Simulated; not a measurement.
# Se on Al(110), shortbridge start, 2x2 cell: photoemission fingerprints, part 3 of 5

Wanted: core-level shifts and unfolded surface bands for Se on Al(110), shortbridge start, 2x2 cell.

DFT, PBE, plane-wave PAW, default files, scalar-relativistic.

So far, work function, upper face (eV): step 2 (the clean face) 3.95; step 3 (relaxing the atoms) 4.61.

### Step 4. Bands by layer (continued)

A(k,E), top over k along the path and E. Zero: Fermi level.

Values in eV⁻¹, 12 rows by 16 columns, each cell a mean:
```
0.34 0.31 0.40 0.33 0.38 0.41 0.38 0.40 0.43 0.38 0.19 0.42 0.43 0.30 0.25 0.32
0.08 0.10 0.31 0.34 0.45 0.45 0.34 0.41 0.37 0.40 0.50 0.39 0.52 0.32 0.15 0.09
0.18 0.22 0.16 0.32 0.23 0.31 0.40 0.31 0.45 0.44 0.47 0.41 0.31 0.42 0.20 0.17
0.31 0.26 0.28 0.23 0.21 0.30 0.31 0.33 0.27 0.31 0.26 0.48 0.32 0.20 0.26 0.31
0.09 0.11 0.18 0.31 0.39 0.27 0.25 0.18 0.09 0.33 0.41 0.28 0.39 0.18 0.13 0.10
0.30 0.30 0.31 0.32 0.23 0.30 0.30 0.22 0.30 0.35 0.48 0.49 0.45 0.31 0.33 0.33
0.31 0.44 0.31 0.20 0.25 0.24 0.28 0.29 0.35 0.23 0.26 0.41 0.32 0.40 0.24 0.26
0.37 0.21 0.36 0.36 0.32 0.25 0.26 0.46 0.31 0.41 0.63 0.53 0.38 0.31 0.38 0.39
0.26 0.20 0.14 0.08 0.08 0.08 0.27 0.26 0.48 0.43 0.23 0.33 0.31 0.21 0.31 0.32
0.13 0.32 0.10 0.03 0.06 0.26 0.10 0.16 0.08 0.14 0.14 0.05 0.18 0.27 0.11 0.05
0.18 0.09 0.22 0.25 0.23 0.06 0.10 0.12 0.16 0.07 0.02 0.02 0.10 0.15 0.30 0.24
0.20 0.08 0.01 0.02 0.01 0.05 0.11 0.06 0.01 0.01 0.01 0.01 0.01 0.12 0.08 0.16
```
Columns: k along the path (Å⁻¹) from 0 to 3.75 (not evenly spaced); rows upwards: E (eV) from -7.7 to 3.7.

A(k,E), middle over k along the path and E. Zero: Fermi level.

Ten even steps from '_' (0.00 eV⁻¹) to '@' (2.20 eV⁻¹), each cell a mean:
```
....____..::____....==____......**..@@--......______..::__::__::__::......
________==..____________..--..::....==::__....__________::..__..--________
____________::______..::--..::____@@..::::__..........__::..::..==________
________..==..__::::::==..::..__**..**..--::..--::____::..__....__________
______..______--______..::__..**....::##__::____::::__..__..::**..________
....::______==__::..::..--::++::__==..--::--::____::==..__::__--......__..
....____......__________..**::__++..____##__::..__::::......==____........
______________--____..--++..::--..________++..::::____::::..--____________
______________::==++**==::::--::__..______==----::....::--==..____________
__________..__::--::..____==..______........**::--::::....++______________
________..____________..--..::..____________::--..::__::==..______________
....__..____..__--------____::__..__........__++....++__++......________..
____::......__--..______________....____________##--..##..____....________
....______......__..__________--__..________..::--##::++..________::::....
..______..__==__________________....______........::@@....____..______....
______________________________..--__....::....____****....::____......____
........__--________________..____........____..##..__**__..::__________..
____::::--______________....______++______..++##________**__..::..________
__::____::....____......________..__++**####::__________..==__....::..____
::____--______....____________..____--::..________________==--__......::::
....--________________________..__--________________________====____......
__--::____________________....__::____________________________==**________
```
Columns: k along the path (Å⁻¹) from 0 to 3.75 (not evenly spaced); rows upwards: E (eV) from -7.7 to 3.7.

A(k,E), bottom over k along the path and E. Zero: Fermi level.

Ten even steps from '_' (0.01 eV⁻¹) to '@' (2.35 eV⁻¹), each cell a mean:
```
====::__..==--..----==....::--..**::%%==::::::..__..--==..--__--..----====
......::++--__________..::==::==--..++==..::::..........==::..::--______..
____________==::::..::--++..==....@@..====..--::::::::..----==----________
________::++::::====--++::--::__**::++::++----**==....--::..--....________
______::______++______::--..::##::..::++..==....====..::..::++++....______
::::==..____==..------..--++++--__----====++==....==##--::++..----::....::
----....::::..__......__..**::__==::....++__--::__==--..::..--____::------
____....__..__::__....==**..==::--..____..==::++==____----::--________..__
____________..--++****==::..::--..--______--====--::..==++++......________
________..::..----::..____--::______--------++::++====--::==..__..________
______....__..________..::::--::__________..::::..--..----::............__
::::..::____::__::::::::..__::......::::::....==..::##..==..::..........::
____--::::--__::..__..____..____--..____________**++--##____..::::________
..::____..::::::..::......____--__::________..::==**--==::....__..--::....
..______::..--....______________..::____..::----::..**::::____..______....
..______..____________________::::__----------____==--..::--____..::::....
..::::--__::________________::____..----::______==..__==__----..______....
____==::::______________::::______++________--==________==__----::________
__--____::::::......::::________--__----====..__________..::__--..--::____
--____::______..::..__________..____::..__________________::::__----..----
--::::______________________....__::________________________--::____::----
__----____________________::::__..____________________________::==________
```
Columns: k along the path (Å⁻¹) from 0 to 3.75 (not evenly spaced); rows upwards: E (eV) from -7.7 to 3.7.

Peaks of A(k,E) at the labelled points: for each region the eleven nearest the zero at most, each over 6 % of that point's highest, less those above the energy where the solved bands run out; weight and spread sum the levels within three half widths or 0.3 eV, so near peaks share levels. Peaks of the spectral function, the first 40 of 176 rows:

| point | weight on | E (eV) | A (1/eV) | weight near the peak | rms spread of levels (eV) |
| --- | --- | --- | --- | --- | --- |
| X | total | -2.96 | 0.483 | 0.086 | 0 |
| X | total | -2.42 | 1.114 | 0.751 | 0.115 |
| X | total | -2.16 | 2.358 | 1.115 | 0.184 |
| X | total | -1.9 | 1.681 | 0.904 | 0.13 |
| X | total | -1.26 | 1.177 | 0.285 | 0.032 |
| X | total | -0.72 | 0.396 | 0.082 | 0.054 |
| X | total | 0.26 | 3.655 | 1.071 | 0.039 |
| X | total | 0.84 | 1.294 | 0.708 | 0.089 |
| X | total | 1 | 2.081 | 0.708 | 0.089 |
| X | total | 1.94 | 0.588 | 0.144 | 0.052 |
| X | total | 3.34 | 3.462 | 1.124 | 0.111 |
| X | top | -2.96 | 0.193 | 0.036 | 0 |
| X | top | -2.42 | 0.376 | 0.222 | 0.121 |
| X | top | -2.16 | 0.71 | 0.456 | 0.194 |
| X | top | -1.9 | 0.998 | 0.384 | 0.129 |
| X | top | -1.26 | 0.493 | 0.122 | 0.034 |
| X | top | -0.72 | 0.212 | 0.048 | 0.049 |
| X | top | 0.28 | 0.86 | 0.25 | 0.04 |
| X | top | 0.84 | 0.363 | 0.212 | 0.091 |
| X | top | 1 | 0.625 | 0.212 | 0.091 |
| X | top | 1.94 | 0.259 | 0.068 | 0.064 |
| X | top | 3.34 | 0.768 | 0.258 | 0.12 |
| X | middle | -3.58 | 1.002 | 0.287 | 0.042 |
| X | middle | -2.96 | 0.093 | 0.015 | 0 |
| X | middle | -2.42 | 0.225 | 0.157 | 0.114 |
| X | middle | -2.16 | 0.49 | 0.207 | 0.174 |
| X | middle | -1.9 | 0.247 | 0.164 | 0.122 |
| X | middle | -1.26 | 0.221 | 0.053 | 0.032 |
| X | middle | 0.26 | 0.874 | 0.26 | 0.039 |
| X | middle | 0.84 | 0.3 | 0.166 | 0.088 |
| X | middle | 1 | 0.493 | 0.166 | 0.088 |
| X | middle | 1.94 | 0.096 | 0.022 | 0.038 |
| X | middle | 3.34 | 0.643 | 0.204 | 0.105 |
| X | bottom | -3.58 | 1.473 | 0.421 | 0.042 |
| X | bottom | -2.96 | 0.197 | 0.035 | 0 |
| X | bottom | -2.42 | 0.512 | 0.372 | 0.112 |
| X | bottom | -2.16 | 1.157 | 0.452 | 0.162 |
| X | bottom | -1.92 | 0.439 | 0.356 | 0.111 |
| X | bottom | -1.26 | 0.462 | 0.11 | 0.028 |
| X | bottom | 0.28 | 1.925 | 0.56 | 0.038 |

The DOS has structure finer than the step of the table below, so its rows give means over 1 eV, whole bins alone (the curve runs from -14.8 to 3.67 eV). Peaks (eV: height): total -3.3: 10.8, 1.0: 11.9, 1.6: 12.2, 2.3: 11.7; Al 3p 0.9: 7.84, 1.6: 7.99, 2.3: 7.69, 3.6: 8.52; Al 3s -4.7: 3.11, 0.1: 3.05, 1.0: 3.19, 1.6: 2.94; Se 4p -3.5: 1.62, -2.7: 1.33, -1.8: 1.83; Se 4s -12.8: 5.31.

The DOS by E, zero at the Fermi level; means over each step; values in states/eV/cell:

| E (eV) | total | Al 3p | Al 3s | Se 4p | Se 4s |
| --- | --- | --- | --- | --- | --- |
| -14 | 0 | 0 | 0 | 0 | 0 |
| -13 | 2.00 | 0.313 | 0.137 | 0.0143 | 1.53 |
| -12 | 0.00327 | 5.3e-4 | 2.1e-4 | 2.3e-5 | 0.00250 |
| -11 | 0.152 | 0.0371 | 0.114 | 1.4e-4 | 8.6e-4 |
| -10 | 1.92 | 0.840 | 1.07 | 0.00195 | 0.00815 |
| -9 | 2.66 | 1.53 | 1.11 | 0.00556 | 0.0113 |
| -8 | 4.06 | 2.44 | 1.56 | 0.0171 | 0.0205 |
| -7 | 4.13 | 2.63 | 1.43 | 0.0294 | 0.0178 |
| -6 | 5.74 | 3.44 | 2.11 | 0.108 | 0.0397 |
| -5 | 6.70 | 3.72 | 2.56 | 0.306 | 0.0483 |
| -4 | 6.91 | 3.79 | 2.17 | 0.816 | 0.0453 |
| -3 | 9.39 | 5.86 | 2.22 | 1.14 | 0.0280 |
| -2 | 9.31 | 6.16 | 1.77 | 1.22 | 0.00316 |
| -1 | 8.86 | 5.66 | 2.20 | 0.723 | 0.00158 |
| 0 | 8.58 | 5.33 | 2.55 | 0.265 | 0.00693 |
| 1 | 11.0 | 7.20 | 2.82 | 0.271 | 0.0172 |
| 2 | 10.8 | 7.22 | 2.43 | 0.208 | 0.0178 |
| 3 | 11.5 | 7.35 | 2.40 | 0.159 | 0.0277 |

This run's widths, added to any smearing of the DOS itself: Gaussian 0.35 eV, Lorentzian 0.05 eV. The intensity by binding energy, zero at the Fermi level; values in % of the maximum within 13 eV:

| binding energy (eV) | 21.2 eV | 60 eV | 100 eV | 1486.7 eV | 9251.7 eV |
| --- | --- | --- | --- | --- | --- |
| -1.0 | 0.329 | 0.312 | 0.284 | 0.221 | 0.0844 |
| -0.5 | 0.687 | 0.770 | 0.702 | 0.521 | 0.201 |
| 0.0 | 13.6 | 21.2 | 19.3 | 13.3 | 5.29 |
| 0.5 | 26.6 | 37.6 | 34.2 | 23.7 | 9.33 |
| 1.0 | 53.5 | 45.1 | 41.1 | 32.9 | 12.0 |
| 1.5 | 86.7 | 44.4 | 40.6 | 38.5 | 12.7 |
| 2.0 | 85.7 | 50.4 | 45.8 | 39.8 | 13.2 |
| 2.5 | 76.7 | 50.9 | 46.2 | 37.8 | 12.9 |
| 3.0 | 72.6 | 46.6 | 42.4 | 37.2 | 13.4 |
| 3.5 | 93.9 | 52.1 | 47.4 | 46.6 | 17.4 |
| 4.0 | 53.0 | 38.7 | 35.1 | 31.9 | 12.5 |
| 4.5 | 37.4 | 37.2 | 33.8 | 29.2 | 12.4 |
| 5.0 | 26.5 | 37.0 | 33.7 | 27.1 | 12.0 |
| 5.5 | 18.8 | 32.9 | 30.0 | 22.8 | 10.3 |
| 6.0 | 14.4 | 31.0 | 28.3 | 20.9 | 9.66 |
| 6.5 | 7.59 | 20.8 | 19.1 | 12.9 | 5.78 |
| 7.0 | 6.88 | 20.8 | 19.1 | 12.9 | 5.82 |
| 7.5 | 6.01 | 19.4 | 17.8 | 12.2 | 5.62 |
| 8.0 | 6.03 | 20.3 | 18.7 | 13.2 | 6.11 |
| 8.5 | 5.50 | 18.9 | 17.4 | 12.9 | 6.12 |
| 9.0 | 3.18 | 11.4 | 10.6 | 7.71 | 3.57 |
| 9.5 | 2.79 | 9.93 | 9.24 | 7.10 | 3.33 |
| 10.0 | 2.95 | 10.1 | 9.34 | 8.12 | 3.94 |
| 10.5 | 2.01 | 6.39 | 5.93 | 5.92 | 2.97 |
| 11.0 | 0.144 | 0.485 | 0.458 | 0.439 | 0.275 |
| 11.5 | - | 0.357 | 0.348 | 0.330 | 0.279 |
| 12.0 | - | 0.757 | 0.750 | 0.737 | 0.702 |
| 12.5 | - | 21.3 | 21.3 | 21.2 | 21.2 |
| 13.0 | - | 74.8 | 74.8 | 74.8 | 74.8 |
| 13.5 | - | 1.86 | 1.85 | 1.85 | 1.83 |
| 14.0 | - | 0.379 | 0.376 | 0.369 | 0.354 |
| 14.5 | - | 0.189 | 0.187 | 0.181 | 0.167 |

Maxima picked by a test of local sharpness, so broad peaks and shoulders can be missing; peaks within 0.45 eV of a curve's cut are left out. Valence peaks, by row:

| photon energy (eV) | binding energy (eV) | height (% of the maximum within 13 eV) | main shell | its share (%) |
| --- | --- | --- | --- | --- |
| 21.2 | 3.5 | 94.67 | Se 4p | 91.51 |
| 21.2 | 2.65 | 80.25 | Se 4p | 90.13 |
| 21.2 | 1.8 | 100 | Se 4p | 93.08 |
| 60 | 12.85 | 100 | Se 4s | 89.72 |
| 60 | 10 | 10.07 | Al 3s | 58.43 |
| 60 | 9.4 | 10.09 | Al 3s | 49.25 |
| 60 | 7.9 | 20.44 | Al 3p | 49.24 |
| 60 | 7.15 | 21.8 | Al 3p | 51.14 |
| 60 | 5.7 | 33.3 | Al 3s | 46.03 |
| 60 | 4.75 | 39.79 | Al 3s | 45.94 |
| 60 | 4.1 | 38.99 | Al 3p | 43.17 |
| 60 | 3.35 | 54.3 | Al 3p | 48.1 |
| 60 | 2.6 | 51.06 | Al 3p | 55.58 |
| 60 | 0.95 | 45.23 | Al 3p | 55.05 |
| 100 | 12.85 | 100 | Se 4s | 91.55 |
| 100 | 10 | 9.357 | Al 3s | 58.95 |
| 100 | 9.4 | 9.382 | Al 3s | 49.58 |
| 100 | 7.9 | 18.82 | Al 3p | 49.55 |
| 100 | 7.15 | 20.03 | Al 3p | 51.54 |
| 100 | 5.7 | 30.41 | Al 3p | 45.4 |
| 100 | 4.75 | 36.16 | Al 3s | 45.18 |
| 100 | 3.35 | 49.39 | Al 3p | 47.36 |
| 100 | 2.6 | 46.37 | Al 3p | 55.05 |
| 100 | 0.95 | 41.24 | Al 3p | 54.85 |
| 1487 | 12.85 | 100 | Se 4s | 96.65 |
| 1487 | 10.2 | 8.465 | Al 3s | 89.85 |
| 1487 | 7.15 | 13.55 | Al 3s | 78.04 |
| 1487 | 4.7 | 30.53 | Al 3s | 60.63 |
| 1487 | 3.45 | 47.09 | Se 4p | 54.71 |
| 1487 | 2.7 | 39.37 | Se 4p | 55.08 |
| 1487 | 1.8 | 42.76 | Se 4p | 65.21 |
| 9252 | 12.85 | 100 | Se 4s | 98.82 |
| 9252 | 10.2 | 4.165 | Al 3s | 90.4 |
| 9252 | 7.2 | 6.127 | Al 3s | 84.97 |
| 9252 | 4.75 | 13.17 | Al 3s | 69.44 |
| 9252 | 3.45 | 17.57 | Al 3s | 45.4 |
| 9252 | 2.7 | 13.67 | Al 3s | 48.49 |
| 9252 | 1.8 | 13.93 | Se 4p | 57.61 |

The planar mean, electrostatic potential oscillates, so the rows of the table below give means over windows of 0.5 Å about each position, cut where the curve ends. Its maxima inside the range that stand out by 2 % of the span (Å: eV): 8.88: -4.17, 10.29: -4.21, 11.70: -4.28, 21.15: 4.63. Its minima: 8.18: -5.16, 9.59: -5.21, 11.14: -5.10, 12.41: -5.71.

From the Fermi level. Table of planar mean, electrostatic potential by z; means over each step:

z (Å), planar mean, electrostatic potential (eV) and a bar from the least value:
```
      0.0       4.27 #############################
      0.5       4.17 #############################
      1.0       4.04 ############################
      1.5       4.00 ############################
      2.0       4.00 ############################
      2.5       4.00 ############################
      3.0       4.00 ############################
      3.5       3.99 ############################
      4.0       3.99 ############################
      4.5       3.97 ############################
      5.0       3.92 ############################
      5.5       3.72 ###########################
      6.0       3.09 #########################
      6.5       1.14 ####################
      7.0      -2.27 ##########
      7.5      -3.71 #####
      8.0      -4.80 ##
      8.5      -4.74 ##
      9.0      -4.29 ####
      9.5      -4.99 ##
     10.0      -4.67 ##
     10.5      -4.35 ###
     11.0      -4.98 ##
     11.5      -4.55 ###
     12.0      -4.64 ###
     12.5      -5.50 
     13.0      -4.36 ###
     13.5      -3.02 #######
     14.0      -0.23 ################
     14.5       1.62 #####################
     15.0       2.27 #######################
     15.5       2.82 #########################
     16.0       3.87 ############################
     16.5       4.46 #############################
     17.0       4.59 ##############################
     17.5       4.62 ##############################
     18.0       4.63 ##############################
     18.5       4.63 ##############################
     19.0       4.63 ##############################
     19.5       4.63 ##############################
     20.0       4.63 ##############################
     20.5       4.63 ##############################
     21.0       4.63 ##############################
     21.5       4.60 ##############################
     22.0       4.47 ##############################
```

Cost of the run (SCF, states at listed k-points, fields at the nuclei and DOS, PBE, Al20Se, 21 atoms, k-mesh 6×8×1, cutoff 420 eV): 55 s of wall time on 4 threads of Intel Xeon Platinum 8488C (Sapphire Rapids), shared host.

(Part 3 of 5 ends here.)

[Logs are printed without paths, hosts, clocks, repeated set-up lines and the standing remarks that a program may print on its own settings, such as how far it seeks lower states.]

[Hosts, paths, dates, database ids (printed as entryN), source tags and the programs' standing remarks are cut or masked in the printed files.]

[Maps of the electrostatic potential energy from the program leave out the sawtooth potential of an applied field or a dipole correction, so their vacuum need not be flat; work functions include it.]
